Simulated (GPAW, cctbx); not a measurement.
# C: the scripts behind a bonding study

Short scripts, each with its output. The cell is fixed at the measured lattice constants.

## Step 1: Build the all-electron density and subtract free atoms

```text
cell
1.0
     0.000000000    1.783500000    1.783500000
     1.783500000    0.000000000    1.783500000
     1.783500000    1.783500000    0.000000000
C
2
Direct
0.500000000 0.500000000 0.500000000
0.750000000 0.750000000 0.750000000
```

```python
import numpy as np
from ase.io import read
from ase.units import Bohr
from gpaw import GPAW, PW, FermiDirac
from gpaw.calculator import GPAW as OldGPAW
from gpaw.mpi import serial_comm, world
from scipy.special import erfc
from scipy.spatial import cKDTree

atoms = read("cell.vasp")
atoms.calc = GPAW(mode=PW(700), xc="PBE", kpts={"size": (13, 13, 13), "gamma": True},
                 occupations=FermiDirac(0.01), maxiter=200, symmetry={"tolerance": 1e-5}, txt="scf.txt")
atoms.get_potential_energy()
rho = atoms.calc.get_all_electron_density(gridrefinement=2)
moments = atoms.get_magnetic_moments() if atoms.calc.get_number_of_spins() == 2 else np.zeros(len(atoms))
total = atoms.get_magnetic_moment() if moments.any() else 0.0
if world.rank == 0:
    free = OldGPAW(mode=PW(700), xc="PBE", txt=None, communicator=serial_comm)
    neutral = atoms.copy()
    neutral.set_initial_magnetic_moments(None)
    free.initialize(neutral)
    free.set_positions(neutral)
    drho = rho - free.get_all_electron_density(gridrefinement=2)
    # GPAW starts from confined atoms: exchange their smooth part for that of the datasets' free atoms
    h = np.stack(np.meshgrid(*[np.fft.fftfreq(n, 1 / n) for n in drho.shape], indexing="ij"), -1)
    gabs = np.linalg.norm(h @ atoms.cell.reciprocal(), axis=-1)
    tails = np.fft.fftn(free.get_pseudo_density(gridrefinement=2))
    g, form, v0 = np.linspace(0, gabs.max(), 1500), {}, 0
    for e in set(atoms.symbols):
        idx = atoms.symbols.search(e)
        d = free.setups[idx[0]].data
        r, w = d.rgd.r_g * Bohr, d.rgd.r_g**2 * d.rgd.dr_g
        j0 = np.sinc(2 * g[:, None] * r)
        smooth = sum(f * p**2 for f, p in zip(d.f_j, d.phit_jg)) + np.sqrt(4 * np.pi) * d.nct_g
        full = sum(f * p**2 for f, p in zip(d.f_j, d.phi_jg)) + np.sqrt(4 * np.pi) * d.nc_g
        phase = sum(np.exp(-2j * np.pi * h @ s) for s in atoms.get_scaled_positions()[idx])
        tails -= np.interp(gabs, g, j0 @ (smooth * w)) * phase * drho.size / atoms.get_volume()
        form[e] = j0 @ (full * w)
        v0 += 2 * np.pi / 3 * 14.3996 * (full * w * r**2).sum() * len(idx)  # V A^3
    tails *= 0.5 * erfc((gabs - 1.8) / 0.25)  # the tails differ at long wavelengths alone
    drho += np.fft.ifftn(tails).real  # crystal minus superposed spherical free atoms
    np.save("drho.npy", drho)
    dv = atoms.get_volume() / drho.size
    print("grid", drho.shape, " electrons %.3f" % (rho.sum() * dv), " moved by bonding %.3f e" % (abs(drho).sum() * dv / 2))
    pts = np.indices(drho.shape).reshape(3, -1).T / drho.shape @ atoms.cell
    shifts = (np.indices((3, 3, 3)).reshape(3, -1).T - 1) @ atoms.cell
    images = (atoms.positions[None] + shifts[:, None]).reshape(-1, 3)
    dist, idx = cKDTree(images).query(pts, k=4)
    out = drho.ravel()[dist[:, 0] > 0.5]
    print("deformation density beyond 0.5 A of the nuclei: max %.3f, min %.3f e/A^3" % (out.max(), out.min()))
    tie = dist < dist[:, :1] + 1e-4
    q = -np.bincount((idx % len(atoms))[tie], (drho.ravel()[:, None] / tie.sum(1, keepdims=True) * tie)[tie], len(atoms)) * dv
    print("atom        x       y       z   Voronoi charge  moment")
    for a, s, c, m in zip(atoms, atoms.get_scaled_positions(), q, moments):
        print("%-2s%-3d %7.4f %7.4f %7.4f %10.3f %10.2f" % (a.symbol, a.index + 1, *s, c, m))
    np.savez("free.npz", g=g, **form)
    print("mean inner potential of superposed free atoms %.3f V" % (v0 / atoms.get_volume()))
    print("total magnetic moment %.3f muB" % total)
```

```console
$ OMP_NUM_THREADS=1 mpirun -n 4 gpaw python run.py > gpaw.log
```

```text
grid (32, 32, 32)  electrons 12.000  moved by bonding 0.540 e
deformation density beyond 0.5 A of the nuclei: max 0.465, min -0.129 e/A^3
atom        x       y       z   Voronoi charge  moment
C 1    0.5000  0.5000  0.5000      0.000       0.00
C 2    0.7500  0.7500  0.7500     -0.000       0.00
mean inner potential of superposed free atoms 21.880 V
total magnetic moment 0.000 muB
```

Time: 4.8 s on 4 cores of Arm Neoverse V1 (shared host), peak memory 0.67 GiB.

## Step 2: Fourier-transform the difference

```python
from cctbx import adptbx, crystal, miller, xray
from cctbx.eltbx import tiny_pse
import numpy as np

cs = crystal.symmetry(unit_cell=(3.567, 3.567, 3.567, 90, 90, 90), space_group_symbol='Hall: F 4d 2 3 -1d')  # Fd-3m
atoms = [  # label, site, U (iso, or U11 U22 U33 U12 U13 U23 in A^2), occupancy
    ("C1", (0.5, 0, 0), 0.0000, 1),
]
xs = xray.structure(crystal_symmetry=cs)
for label, site, u, occ in atoms:
    u = adptbx.u_cif_as_u_star(cs.unit_cell(), u) if isinstance(u, tuple) else u
    xs.add_scatterer(xray.scatterer(label, site=site, u=u, occupancy=occ))
xs.scattering_type_registry(table="wk1995")
drho = np.load("drho.npy")
T = np.array([[-1, 1, 1], [1, -1, 1], [1, 1, -1]])  # conventional axes in terms of the primitive ones
dF = np.fft.ifftn(drho) * 45.38469  # electrons a conventional cell, indexed by primitive hkl
ms = miller.build_set(cs, anomalous_flag=False, d_min=0.9).sort("resolution")
iam = ms.structure_factors_from_scatterers(xs, algorithm="direct").f_calc()
p1 = xs.expand_to_p1()
z = np.array([tiny_pse.table(sc.scattering_type).atomic_number() for sc in p1.scatterers()])
x = np.array(p1.sites_frac())
free = np.load("free.npz")
print("static structure factors of the conventional cell: F in electrons, V (Mott-Bethe) in volts")
print("   h  k  l      d  |F| table  |F| free   |F| DFT   change   |V| free  |V| DFT  change %")
for h, d, table in list(zip(ms.indices(), ms.d_spacings().data(), iam.data()))[:22]:
    df = dF[tuple(np.rint(np.linalg.solve(T, h)).astype(int))]
    phase = np.exp(2j * np.pi * x @ h)
    f = sum(np.interp(1 / d, free["g"], free[sc.scattering_type]) * p for sc, p in zip(p1.scatterers(), phase))
    fz = (z * phase).sum()
    c = 14.3996 * d * d / (np.pi * cs.unit_cell().volume())
    v0, v1 = abs(fz - f) * c, abs(fz - f - df) * c
    print("%4d%3d%3d %7.4f %9.3f %9.3f %9.3f %8.3f %9.3f %8.3f %8s" % (h + (d, abs(table), abs(f), abs(f + df), abs(f + df) - abs(f), v0, v1, "%.1f" % (100 * (v1 / v0 - 1)) if v0 > 0.02 else "-")))
```

```console
$ python run.py
```

```text
static structure factors of the conventional cell: F in electrons, V (Mott-Bethe) in volts
   h  k  l      d  |F| table  |F| free   |F| DFT   change   |V| free  |V| DFT  change %
   1  1  1  2.0594    17.124    17.171    18.611    1.440     7.183    6.566     -8.6
   0  2  2  1.2611    15.685    15.753    15.789    0.036     5.180    5.174     -0.1
   1  3  1  1.0755     9.928     9.964     9.599   -0.365     2.801    2.844      1.5
   2  2  2  1.0297     0.000     0.000     0.908    0.908     0.000    0.097        -
```

Time: 0.23 s on 1 core of Arm Neoverse V1 (shared host), peak memory 0.07 GiB.

## Step 3: Get the inner potential from a slab

```python
import numpy as np
from ase.io import read
from ase.units import Bohr
from gpaw import GPAW, PW, FermiDirac
from gpaw.calculator import GPAW as OldGPAW
from gpaw.mpi import serial_comm, world
from scipy.special import erfc
from ase.build import make_supercell

M = [[-1, 1, -1], [-1, 1, 1], [1, 1, -1]]  # rows: x, y and surface normal in the primitive cell's axes
unit = make_supercell(read("cell.vasp"), M)
unit.set_cell(list(unit.cell.lengths()) + [90, 90, 90], scale_atoms=True)
unit.positions[:, 2] -= 2.2300
unit.wrap()
atoms = unit * (1, 1, 3)
thickness = atoms.cell[2, 2]
atoms.center(vacuum=6, axis=2)
atoms.pbc = (True, True, False)
atoms.calc = GPAW(mode=PW(500), xc="PBE", kpts={"size": (7, 7, 1), "gamma": True},
                 occupations=FermiDirac(0.01), maxiter=200, symmetry={"tolerance": 1e-5}, poissonsolver={"dipolelayer": "xy"}, txt="slab.txt")
atoms.get_potential_energy()
rho = atoms.calc.get_all_electron_density(gridrefinement=2)
v = atoms.calc.get_electrostatic_potential().mean(axis=(0, 1))
ef = atoms.calc.get_fermi_level()
if world.rank == 0:
    free = OldGPAW(mode=PW(500), xc="PBE", txt=None, communicator=serial_comm)
    neutral = atoms.copy()
    neutral.set_initial_magnetic_moments(None)
    free.initialize(neutral)
    free.set_positions(neutral)
    drho = rho - free.get_all_electron_density(gridrefinement=2)
    # GPAW starts from confined atoms: exchange their smooth part for that of the datasets' free atoms
    h = np.stack(np.meshgrid(*[np.fft.fftfreq(n, 1 / n) for n in drho.shape], indexing="ij"), -1)
    gabs = np.linalg.norm(h @ atoms.cell.reciprocal(), axis=-1)
    tails = np.fft.fftn(free.get_pseudo_density(gridrefinement=2))
    g, form, v0 = np.linspace(0, gabs.max(), 1500), {}, 0
    for e in set(atoms.symbols):
        idx = atoms.symbols.search(e)
        d = free.setups[idx[0]].data
        r, w = d.rgd.r_g * Bohr, d.rgd.r_g**2 * d.rgd.dr_g
        j0 = np.sinc(2 * g[:, None] * r)
        smooth = sum(f * p**2 for f, p in zip(d.f_j, d.phit_jg)) + np.sqrt(4 * np.pi) * d.nct_g
        full = sum(f * p**2 for f, p in zip(d.f_j, d.phi_jg)) + np.sqrt(4 * np.pi) * d.nc_g
        phase = sum(np.exp(-2j * np.pi * h @ s) for s in atoms.get_scaled_positions()[idx])
        tails -= np.interp(gabs, g, j0 @ (smooth * w)) * phase * drho.size / atoms.get_volume()
        form[e] = j0 @ (full * w)
        v0 += 2 * np.pi / 3 * 14.3996 * (full * w * r**2).sum() * len(idx)  # V A^3
    tails *= 0.5 * erfc((gabs - 1.8) / 0.25)  # the tails differ at long wavelengths alone
    drho += np.fft.ifftn(tails).real  # crystal minus superposed spherical free atoms
    n = drho.mean(axis=(0, 1))
    dz = atoms.cell[2, 2] / len(n)
    dV = 180.951 * np.cumsum(np.cumsum(n)) * dz**2  # V; d2V/dz2 = e n / eps0, zero in the vacuum below
    step = dV[-1]
    print(atoms.get_chemical_formula(), "| slab of %.3f A, cell height %.2f A" % (thickness, atoms.cell[2, 2]))
    print("vacuum step across the slab %.3f V" % step)
    print("Fermi level below the vacuum: %.2f eV (bottom), %.2f eV (top)" % (v[3] - ef, v[-4] - ef))
    inside = np.arange(len(n)) * dz
    ramp = np.clip((inside - atoms.cell[2, 2] / 2) / thickness + 0.5, 0, 1) * step
    print("change of the mean inner potential by bonding %.3f V" % ((dV - ramp).sum() * dz / thickness))
    np.save("profile.npy", np.c_[inside, n, dV])
```

```console
$ OMP_NUM_THREADS=1 mpirun -n 4 gpaw python run.py > gpaw.log
```

```text
C24 | slab of 10.701 A, cell height 21.81 A
vacuum step across the slab -0.001 V
Fermi level below the vacuum: 7.52 eV (bottom), 7.52 eV (top)
change of the mean inner potential by bonding -0.728 V
```

Time: 71 s.

[Outputs are excerpts: Python notices, other lines and further rows are left out; steps that failed or that the build refused (PBEsol, TPSS) are not shown.]

[Logs are printed without paths, hosts, clocks, repeated set-up lines and the standing remarks that a program may print on its own settings, such as how far it seeks lower states.]
